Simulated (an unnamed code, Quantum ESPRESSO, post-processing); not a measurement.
Computed results, one entry a study.

### Ballistic transmission: C2 chain between two Pt chains

The cell holds 16 atoms: 14 Pt and 2 C. Cell: a = 7.500 Å, b = 7.500 Å, c = 36.061 Å, α = 90.0°, β = 90.0°, γ = 90.0°. Regions: left lead, 7 atoms (7 Pt); channel, 2 atoms (2 C); right lead, 7 atoms (7 Pt). Vacuum lies along a and b. The structure is stacked along c, and the current runs across the ab planes.

```yaml
method: plane-wave DFT, PBE, GBRV ultrasoft pseudopotentials (and 3 further levels or steps)
program: Quantum ESPRESSO 7.5, the unnamed code and post-processing
settings_of_one_run: cutoff 34 Ry, smearing, Marzari-Vanderbilt smearing, smearing width 0.01 Ry, SCF threshold 1.00e-7 Ry, gbrv-pbe-1.5 potentials, 1×1×3 k-mesh, mpi ranks 4, pools 1, omp threads 1
notes: The program’s warnings: large negative density. The geometry is as built, not relaxed, and the leads are short. The chain ran without spin polarisation; chains of d metals can be magnetic. Spin-orbit coupling is left out; depending on the atoms that carry the levels of interest, it can split and shift them by tenths of an eV to an eV or more.
conductance_from_t_at_the_fermi_level_a_cell: 2.32 G₀
lead_channels_per_spin: 4.00
the_same_conductance_by_dft: 2.27 G₀
```

The junction conducts 2.32 G₀ a cell at the Fermi level (PBE, GBRV ultrasoft). At the Fermi level the junction passes 58 % of what the leads offer.

Measured cost of this study's runs, whether or not they are used above (PBE, Pt7C, 16 atoms), on shared hosts:

| program | run | k-mesh | cutoff | hardware | wall time |
| --- | --- | --- | --- | --- | --- |
| unnamed code | SCF and transmission | 1×1×4 | 420 eV | 4 threads of Arm Neoverse V1 | 94 s |

Each time is that of one step. Some steps read the files of earlier runs, which need not all be listed here.

[Logs are printed without paths, hosts, clocks, repeated set-up lines and the standing remarks that a program may print on its own settings, such as how far it seeks lower states.]

[Hosts, paths, dates, database ids (printed as entryN), source tags and the programs' standing remarks are cut or masked in the printed files.]

[Maps of the electrostatic potential energy from the unnamed code leave out the sawtooth potential of an applied field or a dipole correction, so their vacuum need not be flat; planar profiles and work functions include it.]
